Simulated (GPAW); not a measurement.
# Nb L₃ ELNES/XANES of Nb4C3 (Pm-3m) from DFT, part 2 of 3

Aim: the near-edge shape at the Nb L₃ edge of Nb4C3 (Pm-3m), and what the core hole does to it.

GPAW 26.7.0; X-ray absorption from dipole matrix elements to empty bands, plane-wave PAW LDA.

So far. Step 4 (Spectrum without a core hole, Nb atom 2): Main maxima below 30 eV (height): 3.2 eV (2.97), 7.0 eV (1.22), 13.2 eV (0.62), 22.2 eV (0.54) and 28.4 eV (0.61). 

### Step 5. Reference energy of the supercell

Level of this step: plane-wave PAW DFT, LDA, self-consistent field (GPAW).

The photon energy needs a difference of total energies, so the cell and mesh of the coming hole run are first run without a hole.

The input, scf.py:

```python
import numpy as np
from ase import Atoms
from ase.parallel import parprint, paropen
from gpaw import GPAW, PW, FermiDirac, Mixer, MixerDif, setup_paths
from gpaw.test import gen
setup_paths.insert(0, '.')
gen('Nb', name='nch2p', xcname='LDA', corehole=(2, 1, 0), write_xml=True)
from gpaw.mpi import world
world.barrier()

atoms = Atoms('Nb16C12',
    cell=[[4.470766, 4.470766, 4.470766],
     [-4.470766, 4.470766, -4.470766],
     [-4.470766, -4.470766, 4.470766]],
    scaled_positions=[[0.5, 0, 0],
     [0.5, 0.5, 0.5],
     [0, 0, 0.5],
     [0, 0.5, 0],
     [0, 0.75, 0.75],
     [0, 0.25, 0.25],
     [0.5, 0.75, 0.25],
     [0.5, 0.25, 0.75],
     [0.25, 0, 0.25],
     [0.25, 0.5, 0.75],
     [0.75, 0, 0.75],
     [0.75, 0.5, 0.25],
     [0.25, 0.25, 0],
     [0.25, 0.75, 0.5],
     [0.75, 0.25, 0.5],
     [0.75, 0.75, 0],
     [0.5, 0.25, 0.25],
     [0.5, 0.75, 0.75],
     [0, 0.25, 0.75],
     [0, 0.75, 0.25],
     [0.25, 0, 0.75],
     [0.25, 0.5, 0.25],
     [0.75, 0, 0.25],
     [0.75, 0.5, 0.75],
     [0.25, 0.75, 0],
     [0.25, 0.25, 0.5],
     [0.75, 0.75, 0.5],
     [0.75, 0.25, 0]],
    pbc=True)
atoms.calc = calc = GPAW(legacy_gpaw=True, mode=PW(430), xc='LDA', setups={0: 'nch2p'},
    kpts={'size': (4, 4, 4), 'gamma': True}, occupations=FermiDirac(0.1),
    charge=0, mixer=Mixer(0.1, 5, 50), maxiter=150,
    convergence={'density': 0.0001}, txt='scf.txt')
energy = atoms.get_potential_energy() + calc.get_reference_energy()
ef = calc.get_fermi_level()
out = dict(energy=energy, fermi=ef, forces=atoms.get_forces().tolist())
parprint(f'all-electron energy {energy:.4f} eV, Fermi level {ef:.4f} eV')
ev = np.array([[calc.get_eigenvalues(k, s) for k in range(len(calc.get_ibz_k_points()))] for s in range(calc.get_number_of_spins())])
out['homo'], out['lumo'], out['counts'] = ev[ev < ef].max(), ev[ev > ef].min(), sorted(set((ev < ef).sum((0, 2)).tolist()))
out['filled'] = (ev[:, 0] < ef).sum(1).tolist()
import json
with paropen('out.json', 'w') as f:
    json.dump(out, f)
```

Launch:

```bash
> OMP_NUM_THREADS=1 mpirun -n 4 gpaw python scf.py
```

Numbers of over 12 decimals in the logs are rounded to 6 here.

The program printed:

```text
Input parameters:
  convergence: {density: 0.0001}
  kpts: {gamma: True,
         size: (4, 4, 4)}
  maxiter: 150
  mixer: {backend: pulay,
          beta: 0.1,
          method: separate,
          nmaxold: 5,
          weight: 50}
  mode: {ecut: 430.0,
         name: pw}
  occupations: {fixmagmom: False,
                name: fermi-dirac,
                width: 0.1}
  setups: {0: nch2p}

Initialize ...

[...]
5s(1) :    -0.154075     0.979287
4p(6) :    -1.272113     0.378028
5p(0) :    -0.044881     0.981254
4d(4) :    -0.117890     0.772277
*d    :     0.882110
--------------------------------

Diagonalizing with gridspacing h=0.050

state   all-electron     PAW
-------------------------------
4s:      -2.147256    -2.147715
4p:      -1.272113    -1.273042
4d:      -0.117890    -0.118306
*f:                    0.064407
-------------------------------
all-electron energy -1673271.6833 eV, Fermi level 11.5811 eV
[key lines of the parts left out:]
Converged after 22 iterations.
Dipole moment: (0.000000, 0.000000, 0.000000) |e|*Ang
Free energy:   -317.879687
Fermi level: 11.58114
```

The job ended after 4.7 min (4 MPI ranks of Arm Neoverse V2, shared host; peak memory 0.61 GiB).

Reference energy: -1673271.683 eV with the cores included.

### Step 6. Spectrum with XCH, Nb atom 1

The holes are 7.7 Å apart. In GPAW the data set carries the hole's charge, so charge=0 means a charged cell and charge=-1 a neutral one. The excited electron is kept in the cell, where it fills the lowest empty states and screens the hole. After the field has converged, empty bands are computed with the density fixed and the dipole matrix elements are summed.

The input, xas.py:

```python
import numpy as np
from ase import Atoms
from ase.parallel import parprint, paropen
from gpaw import GPAW, PW, FermiDirac, Mixer, MixerDif, setup_paths
from gpaw.test import gen
setup_paths.insert(0, '.')
gen('Nb', name='fch2p', xcname='LDA', corehole=(2, 1, 1), write_xml=True)
from gpaw.mpi import world
world.barrier()

atoms = Atoms('Nb16C12',
    cell=[[4.470766, 4.470766, 4.470766],
     [-4.470766, 4.470766, -4.470766],
     [-4.470766, -4.470766, 4.470766]],
    scaled_positions=[[0.5, 0, 0],
     [0.5, 0.5, 0.5],
     [0, 0, 0.5],
     [0, 0.5, 0],
     [0, 0.75, 0.75],
     [0, 0.25, 0.25],
     [0.5, 0.75, 0.25],
     [0.5, 0.25, 0.75],
     [0.25, 0, 0.25],
     [0.25, 0.5, 0.75],
     [0.75, 0, 0.75],
     [0.75, 0.5, 0.25],
     [0.25, 0.25, 0],
     [0.25, 0.75, 0.5],
     [0.75, 0.25, 0.5],
     [0.75, 0.75, 0],
     [0.5, 0.25, 0.25],
     [0.5, 0.75, 0.75],
     [0, 0.25, 0.75],
     [0, 0.75, 0.25],
     [0.25, 0, 0.75],
     [0.25, 0.5, 0.25],
     [0.75, 0, 0.25],
     [0.75, 0.5, 0.75],
     [0.25, 0.75, 0],
     [0.25, 0.25, 0.5],
     [0.75, 0.75, 0.5],
     [0.75, 0.25, 0]],
    pbc=True)
atoms.calc = calc = GPAW(legacy_gpaw=True, mode=PW(430), xc='LDA', setups={0: 'fch2p'},
    kpts={'size': (4, 4, 4), 'gamma': True}, occupations=FermiDirac(0.1),
    charge=-1, mixer=Mixer(0.1, 5, 50), maxiter=150,
    convergence={'density': 0.0001}, txt='scf.txt')
energy = atoms.get_potential_energy() + calc.get_reference_energy()
ef = calc.get_fermi_level()
out = dict(energy=energy, fermi=ef, forces=atoms.get_forces().tolist())
parprint(f'all-electron energy {energy:.4f} eV, Fermi level {ef:.4f} eV')
ev = np.array([[calc.get_eigenvalues(k, s) for k in range(len(calc.get_ibz_k_points()))] for s in range(calc.get_number_of_spins())])
out['homo'], out['lumo'], out['counts'] = ev[ev < ef].max(), ev[ev > ef].min(), sorted(set((ev < ef).sum((0, 2)).tolist()))
out['filled'] = (ev[:, 0] < ef).sum(1).tolist()

from ase.units import Ha
from gpaw.xas import dipole_matrix_elements
nb = int(calc.get_number_of_electrons() / 2) + 295
top, nb = nb, nb + 8 + nb // 12
nscf = calc.fixed_density(kpts={'size': (4, 4, 4), 'gamma': True}, nbands=nb,
    convergence={'bands': top, 'eigenstates': 1e-5}, maxiter=60, txt='nscf.txt')
cell = atoms.cell.array
ops = [cell.T @ U.T @ np.linalg.inv(cell.T) for U in nscf.wfs.kd.symmetry.op_scc]
E = np.arange(-6, 34, 0.1)
fwhm = np.interp(E, [4, 25], [1.66, 3.5])
Y, X, zero, highest = 0, 0, 1e9, 1e9
for spin in range(nscf.get_number_of_spins()):
    wfs = nscf.wfs
    A = dipole_matrix_elements(wfs.setups[0])
    eps = np.zeros((wfs.kd.nibzkpts, nb))
    d = np.zeros((3, A.shape[1], wfs.kd.nibzkpts, nb), complex)
    for kpt in wfs.kpt_u:
        if kpt.s == spin and 0 in kpt.P_ani:
            eps[kpt.k] = kpt.eps_n * Ha
            d[:, :, kpt.k] = (kpt.weight * wfs.nspins / 2) ** 0.5 * np.inner(A, kpt.P_ani[0])
    world.sum(eps)
    world.sum(d)
    T = np.einsum('amkn,bmkn->abkn', d, d.conj()).real
    T = sum(np.einsum('ai,ijkn,bj->abkn', R, T, R) for R in ops) / len(ops)
    empty = eps > ef
    zero, highest = min(zero, eps[empty].min()), min(highest, eps[:, top - 1].min())
    lines = [(eps, T, empty)] if spin == 0 else lines + [(eps, T, empty)]
for eps, T, empty in lines:
    f = np.einsum('aakn->akn', T).reshape(3, -1)
    x = eps.ravel() - zero
    w = np.interp(x, E, fwhm) / 2.35482
    g = np.exp(-0.5 * ((E[:, None] - x) / w) ** 2) / (w * (2 * np.pi) ** 0.5)
    Y = Y + (f * empty.ravel()) @ g.T
    X = X + (f * ~empty.ravel()) @ g.T
out.update(E=E.round(2).tolist(), xas=Y.tolist(), xes=X.tolist(), zero=zero, valid=highest - zero, nk=len(eps), nb=nb)
for i in range(0, len(E), 10):
    parprint(f'{E[i]:7.2f}', *(f'{v:10.3e}' for v in Y[:, i]))
import json
with paropen('out.json', 'w') as f:
    json.dump(out, f)
```

Launch:

```bash
> OMP_NUM_THREADS=1 mpirun -n 4 gpaw python xas.py
```

The program printed:

```text
Input parameters:
  charge: -1
  convergence: {density: 0.0001}
  kpts: {gamma: True,
         size: (4, 4, 4)}
  maxiter: 150
  mixer: {backend: pulay,
          beta: 0.1,
          method: separate,
          nmaxold: 5,
          weight: 50}
  mode: {ecut: 430.0,
         name: pw}
  occupations: {fixmagmom: False,
                name: fermi-dirac,
                width: 0.1}
  setups: {0: fch2p}

Initialize ...

[... PAW data sets ...]

Reference energy: -1670555.443562  # eV

Spin-paired calculation

[... convergence settings ...]
Symmetries present (total): 12
  [... symmetry matrices ...]

64 k-points: 4 x 4 x 4 Monkhorst-Pack grid + [1/8,1/8,1/8]
13 k-points in the irreducible part of the Brillouin zone
       k-points in crystal coordinates                weights
   0:     0.00000000    0.00000000    0.00000000          1/64
   1:     0.00000000    0.25000000    0.00000000          6/64
   2:     0.00000000    0.50000000    0.25000000          6/64
   3:     0.00000000    0.50000000    0.50000000          3/64
   4:     0.25000000    0.00000000    0.00000000          6/64
   5:     0.25000000    0.25000000   -0.25000000          6/64
   6:     0.25000000    0.25000000    0.25000000          2/64
   7:     0.25000000    0.50000000    0.25000000         12/64
   8:     0.25000000    0.50000000    0.50000000          6/64
   9:     0.50000000    0.25000000    0.25000000          6/64
          ...
  12:     0.50000000    0.50000000    0.50000000          1/64

Wave functions: Plane wave expansion
  Cutoff energy: 430.000 eV
  Number of coefficients (min, max): 7155, 7270
  Pulay-stress correction: 0.000000 eV/Ang^3 (de/decut=0.000000)
  Using FFTW library
  Wavefunction extrapolation:
    Improved wavefunction reuse through dual PAW basis

Occupation numbers: Fermi-Dirac:
  width: 0.1000  # eV

Eigensolver
   Davidson(niter=2)

Densities:
  Coarse grid: 40*40*40 grid
  Fine grid: 80*80*80 grid
  Total Charge: 0.000000

Density mixing:
  Method: separate
  Backend: pulay
  Linear mixing parameter: 0.1
  old densities: 5
  Width of damping distribution: 1.1
  Damping of long wavelength oscillations: 50

[... Hamiltonian set-up ...]
Number of atoms: 28
Number of atomic orbitals: 256
Number of bands in calculation: 159
Number of valence electrons: 257
Bands to converge: occupied

... initialized

Initializing position-dependent things.

Density initialized from atomic densities
Creating initial wave functions:
  159 bands from LCAO basis set

                         Nb
                     C     Nb   C

                    NbC     Nb   C
               C  C  Nb    C Nb Nb
              Nb    C Nb Nb

             C Nb Nb C     Nb
         Nb         NbC

               C     Nb

Atomic positions and initial magnetic moments

Positions:
   0 Nb     2.235383    2.235383    2.235383    ( 0.0000,  0.0000,  0.0000)
   1 Nb    -2.235383    2.235383    2.235383    ( 0.0000,  0.0000,  0.0000)
   2 Nb    -2.235383   -2.235383    2.235383    ( 0.0000,  0.0000,  0.0000)
   3 Nb    -2.235383    2.235383   -2.235383    ( 0.0000,  0.0000,  0.0000)
   4 Nb    -6.706149   -0.000000    0.000000    ( 0.0000,  0.0000,  0.0000)
   5 Nb    -2.235383    0.000000    0.000000    ( 0.0000,  0.0000,  0.0000)
   6 Nb    -2.235383    4.470766    0.000000    ( 0.0000,  0.0000,  0.0000)
[...]
25 C     -2.235383    0.000000    2.235383    ( 0.0000,  0.0000,  0.0000)
  26 C     -2.235383    4.470766    2.235383    ( 0.0000,  0.0000,  0.0000)
  27 C      2.235383    4.470766    2.235383    ( 0.0000,  0.0000,  0.0000)

Unit cell:
           periodic     x           y           z      points  spacing
  1. axis:    yes    4.470766    4.470766    4.470766    40     0.1581
  2. axis:    yes   -4.470766    4.470766   -4.470766    40     0.1581
  3. axis:    yes   -4.470766   -4.470766    4.470766    40     0.1581

  Lengths:   7.743594   7.743594   7.743594
  Angles:  109.471221 109.471221 109.471221

Effective grid spacing dv^(1/3) = 0.1774

iter:   1  -383.929720
iter:   2  -347.901313   -0.26  -0.86
iter:   3  -327.246195   +0.02  -1.00
iter:   4  -325.708445   -0.30  -1.27
iter:   5  -326.089916   -1.59  -1.45
iter:   6  -325.018840   -1.20  -1.53
iter:   7  -325.120991   -1.55  -2.07
iter:   8  -325.020566c  -2.62  -2.16
iter:   9  -325.019761c  -2.54  -2.44
iter:  10  -324.990214c  -3.24  -2.51
iter:  11  -324.990095c  -3.28  -2.92
iter:  12  -324.989442c  -4.14  -3.07
iter:  13  -324.989182c  -4.26  -3.23
iter:  14  -324.988914c  -5.32  -3.39
iter:  15  -324.988791c  -5.19  -3.56
iter:  16  -324.988768c  -6.22  -3.83
iter:  17  -324.988783c  -6.11  -4.04c
iter:  18  -324.988764c  -6.74  -4.24c
iter:  19  -324.988766c  -7.57c -4.67c

Converged after 19 iterations.

Dipole moment: (0.000000, 0.000000, 0.000000) |e|*Ang

Energy contributions relative to reference atoms: (reference = -1670555.443562)

Kinetic:        +13.137543
Potential:     -111.906201
External:        +0.000000
XC:            -223.955238
Entropy (-ST):   -0.599768
Local:           -1.964985
SIC:             +0.000000
--------------------------
Free energy:   -325.288650
Extrapolated:  -324.988766

Showing only first 2 kpts
 Kpt  Band  Eigenvalues  Occupancy
  0   126     11.24408    1.92876
  0   127     11.24408    1.92876
  0   128     11.25561    1.92040
  0   129     11.25562    1.92039

  1   126     11.29982    1.87883
  1   127     11.42764    1.62397
  1   128     11.50770    1.31956
[...]
Fermi level: 11.57394

No gap
No difference between direct/indirect transitions

Forces in eV/Ang:
  0 Nb   -0.00000    0.00000    0.00000
  1 Nb    0.00000    0.00000    0.00000
  2 Nb    0.00000    0.00000    0.00000
  3 Nb    0.00000    0.00000    0.00000
  4 Nb    0.00000    0.17087    0.17087
  5 Nb   -0.00000   -0.17087   -0.17087
  6 Nb    0.00000    0.17087   -0.17087
[...]
25 C    -0.00000    0.00000    0.00000
 26 C     0.00000    0.00000   -0.00000
 27 C    -0.00000   -0.05888   -0.00000
Scalar-relativistic atomic LDA calculation for Nb (Niobium, Z=41)
Core hole in 2p state (2p occupation: 5.0)
750 radial gridpoints.
|------------------------------------------------|
|------------------------------------------------|
[... the atom generator's iteration count ...]

Energy contributions:
-------------------------
Kinetic:    +3834.748625
XC:          -110.463744
Potential:  -7450.550869
-------------------------
Total:      -3726.265988

state      eigenvalue         ekin         rmax
-----------------------------------------------
1s^2.0 :  -695.509026   875.489633        0.024
2s^2.0 :   -99.981726   179.335408        0.133
2p^5.0 :   -90.163761   173.145054        0.106
3s^2.0 :   -17.404259    47.824774        0.391
3p^6.0 :   -14.083798    44.572625        0.382
3d^10.0:    -8.600976    40.072350        0.322
4s^2.0 :    -2.669033    10.970190        0.999
4p^6.0 :    -1.758002     8.941794        1.076
4d^4.0 :    -0.486098     4.604147        1.348
5s^1.0 :    -0.406661     1.556746        2.750
5p^0.0 :    -0.251872     1.010601        3.376
-----------------------------------------------
(units: Bohr and Hartree)

Generating PAW setup
Kinetic energy of the core from tauc = 3809.567200001265
Cutoffs:
rc(s)=2.500
rc(p)=2.500
rc(d)=2.350
rc(vbar)=2.410
rc(comp)=2.400
rc(nct)=2.500

Kinetic energy of the core states: 3739.184151
Charge: 1.0
Core electrons: 27.0
Valence electrons: 13.0
Pseudo-core charge: 0.000259
Shape function alpha=1.736
Pseudo-electron charge 6.179870
state    eigenvalue         norm
--------------------------------
4s(2) :    -2.669033     0.376689
5s(1) :    -0.406661     0.988049
4p(6) :    -1.758002     0.308854
5p(0) :    -0.251872     0.970220
4d(4) :    -0.486098     0.646265
*d    :     0.513902
--------------------------------

Diagonalizing with gridspacing h=0.050

state   all-electron     PAW
-------------------------------
4s:      -2.669033    -2.669484
4p:      -1.758002    -1.758878
4d:      -0.486098    -0.486625
*f:                   -0.027948
-------------------------------
all-electron energy -1670880.4323 eV, Fermi level 11.5739 eV
[...]
31.00  7.026e-06  7.026e-06  7.026e-06
  32.00  5.634e-06  5.634e-06  5.634e-06
  33.00  5.278e-06  5.278e-06  5.278e-06
```

It took 16 min on 4 MPI ranks; peak memory 1 GiB; 64 min of CPU time.

The Nb L₃ spectrum, Nb atom 1, excited-electron core hole (neutral cell) (energy from the lowest empty level; intensity scaled to a mean of 1 over the first 20 eV):

| E (eV) | intensity |
| --- | --- |
| -2.0 | 0.00 |
| -1.5 | 0.03 |
| -1.0 | 0.16 |
| -0.5 | 0.59 |
| 0.0 | 1.43 |
| 0.5 | 2.54 |
| 1.0 | 3.44 |
| 1.5 | 3.70 |
| 2.0 | 3.39 |
| 2.5 | 2.78 |
| 3.0 | 2.17 |
| 3.5 | 1.78 |
| 4.0 | 1.59 |
| 4.5 | 1.49 |
| 5.0 | 1.37 |
| 5.5 | 1.26 |
| 6.0 | 1.15 |
| 6.5 | 1.01 |
| 7.0 | 0.81 |
| 7.5 | 0.62 |
| 8.0 | 0.48 |
| 8.5 | 0.38 |
| 9.0 | 0.30 |
| 9.5 | 0.24 |
| 10.0 | 0.20 |
| 10.5 | 0.19 |
| 11.0 | 0.20 |
| 11.5 | 0.26 |
| 12.0 | 0.34 |
| 12.5 | 0.44 |
| 13.0 | 0.54 |
| 13.5 | 0.62 |
| 14.0 | 0.66 |
| 14.5 | 0.66 |
| 15.0 | 0.62 |
| 15.5 | 0.57 |
| 16.0 | 0.53 |
| 16.5 | 0.49 |
| 17.0 | 0.44 |
| 17.5 | 0.40 |
| 18.0 | 0.36 |
| 18.5 | 0.33 |
| 19.0 | 0.32 |
| 19.5 | 0.33 |
| 20.0 | 0.34 |
| 20.5 | 0.36 |
| 21.0 | 0.39 |
| 21.5 | 0.41 |
| 22.0 | 0.42 |
| 22.5 | 0.41 |
| 23.0 | 0.39 |
| 23.5 | 0.36 |
| 24.0 | 0.33 |
| 24.5 | 0.31 |
| 25.0 | 0.31 |
| 25.5 | 0.33 |
| 26.0 | 0.37 |
| 26.5 | 0.42 |
| 27.0 | 0.49 |
| 27.5 | 0.55 |
| 28.0 | 0.60 |
| 28.5 | 0.62 |
| 29.0 | 0.61 |
| 29.5 | 0.57 |
| 30.0 | 0.51 |
| 30.5 | 0.45 |
| 31.0 | 0.40 |
| 31.5 | 0.35 |
| 32.0 | 0.32 |

Main maxima below 30 eV (height): 1.4 eV (3.71), 14.2 eV (0.67), 22.2 eV (0.42) and 28.6 eV (0.62). 

### Step 7. Spectrum with XCH, Nb atom 2

The holes are 7.7 Å apart. The excited electron is kept in the cell, where it fills the lowest empty states and screens the hole. After the field has converged, empty bands are computed with the density fixed and the dipole matrix elements are summed.

xas.py, as its differences from that of step 6:

```diff
@@ -43,3 +43,3 @@
     pbc=True)
-atoms.calc = calc = GPAW(legacy_gpaw=True, mode=PW(430), xc='LDA', setups={0: 'fch2p'},
+atoms.calc = calc = GPAW(legacy_gpaw=True, mode=PW(430), xc='LDA', setups={4: 'fch2p'},
     kpts={'size': (4, 4, 4), 'gamma': True}, occupations=FermiDirac(0.1),
@@ -68,3 +68,3 @@
     wfs = nscf.wfs
-    A = dipole_matrix_elements(wfs.setups[0])
+    A = dipole_matrix_elements(wfs.setups[4])
     eps = np.zeros((wfs.kd.nibzkpts, nb))
@@ -72,5 +72,5 @@
     for kpt in wfs.kpt_u:
-        if kpt.s == spin and 0 in kpt.P_ani:
+        if kpt.s == spin and 4 in kpt.P_ani:
             eps[kpt.k] = kpt.eps_n * Ha
-            d[:, :, kpt.k] = (kpt.weight * wfs.nspins / 2) ** 0.5 * np.inner(A, kpt.P_ani[0])
+            d[:, :, kpt.k] = (kpt.weight * wfs.nspins / 2) ** 0.5 * np.inner(A, kpt.P_ani[4])
     world.sum(eps)
```

The program printed:

```text
Input parameters:
  charge: -1
  convergence: {density: 0.0001}
  kpts: {gamma: True,
         size: (4, 4, 4)}
  maxiter: 150
  mixer: {backend: pulay,
          beta: 0.1,
          method: separate,
          nmaxold: 5,
          weight: 50}
  mode: {ecut: 430.0,
         name: pw}
  occupations: {fixmagmom: False,
                name: fermi-dirac,
                width: 0.1}
  setups: {4: fch2p}

Initialize ...

[...]
*d    :     0.513902
--------------------------------

Diagonalizing with gridspacing h=0.050

state   all-electron     PAW
-------------------------------
4s:      -2.669033    -2.669484
4p:      -1.758002    -1.758878
4d:      -0.486098    -0.486625
*f:                   -0.027948
-------------------------------
all-electron energy -1670881.2433 eV, Fermi level 11.5329 eV
[...]
32.00  6.029e-06  5.600e-06  5.600e-06
  33.00  6.103e-06  5.131e-06  5.131e-06
[key lines of the parts left out:]
Converged after 19 iterations.
Dipole moment: (0.217278, 0.000000, 0.000000) |e|*Ang
Free energy:   -326.092959
Fermi level: 11.53288
```

The job ended after 16 min (4 MPI ranks; peak memory 1 GiB; 64 min of CPU time).

The Nb L₃ spectrum, Nb atom 2, excited-electron core hole (neutral cell) (energy from the lowest empty level; intensity scaled to a mean of 1 over the first 20 eV):

| E (eV) | intensity |
| --- | --- |
| -2.0 | 0.01 |
| -1.5 | 0.04 |
| -1.0 | 0.17 |
| -0.5 | 0.52 |
| 0.0 | 1.09 |
| 0.5 | 1.76 |
| 1.0 | 2.39 |
| 1.5 | 2.89 |
| 2.0 | 3.18 |
| 2.5 | 3.11 |
| 3.0 | 2.73 |
| 3.5 | 2.23 |
| 4.0 | 1.78 |
| 4.5 | 1.47 |
| 5.0 | 1.29 |
| 5.5 | 1.19 |
| 6.0 | 1.11 |
| 6.5 | 1.00 |
| 7.0 | 0.89 |
| 7.5 | 0.78 |
| 8.0 | 0.70 |
| 8.5 | 0.63 |
| 9.0 | 0.57 |
| 9.5 | 0.50 |
| 10.0 | 0.45 |
| 10.5 | 0.42 |
| 11.0 | 0.43 |
| 11.5 | 0.47 |
| 12.0 | 0.52 |
| 12.5 | 0.56 |
| 13.0 | 0.58 |
| 13.5 | 0.58 |
| 14.0 | 0.55 |
| 14.5 | 0.51 |
| 15.0 | 0.45 |
| 15.5 | 0.40 |
| 16.0 | 0.35 |
| 16.5 | 0.33 |
| 17.0 | 0.33 |
| 17.5 | 0.34 |
| 18.0 | 0.36 |
| 18.5 | 0.39 |
| 19.0 | 0.42 |
| 19.5 | 0.45 |
| 20.0 | 0.48 |
| 20.5 | 0.50 |
| 21.0 | 0.52 |
| 21.5 | 0.53 |
| 22.0 | 0.53 |
| 22.5 | 0.53 |
| 23.0 | 0.52 |
| 23.5 | 0.50 |
| 24.0 | 0.48 |
| 24.5 | 0.47 |
| 25.0 | 0.46 |
| 25.5 | 0.47 |
| 26.0 | 0.49 |
| 26.5 | 0.52 |
| 27.0 | 0.56 |
| 27.5 | 0.59 |
| 28.0 | 0.61 |
| 28.5 | 0.60 |
| 29.0 | 0.57 |
| 29.5 | 0.53 |
| 30.0 | 0.48 |
| 30.5 | 0.43 |
| 31.0 | 0.39 |
| 31.5 | 0.36 |
| 32.0 | 0.34 |

Main maxima below 30 eV (height): 2.2 eV (3.19), 13.2 eV (0.58), 22.0 eV (0.53) and 28.2 eV (0.61). 

(Continued in part 3 of 3.)

[Banner, clock and machine lines of the logs are left out without a mark of their own.]

[Logs are printed without paths, hosts, clocks, repeated set-up lines and the standing remarks that a program may print on its own settings, such as how far it seeks lower states.]

[Hosts, paths, dates, database ids (printed as entryN), source tags and the programs' standing remarks are cut or masked in the printed files.]

[Lists of maxima count a maximum above −3 eV only where it reaches 4 % of the highest in the window and stands out from its surroundings by 2 % of it (1.5 % where it reaches 55 %); shoulders and weaker maxima are passed over, and of the rest the first, up to two pre-edge ones and the few strongest are named.]
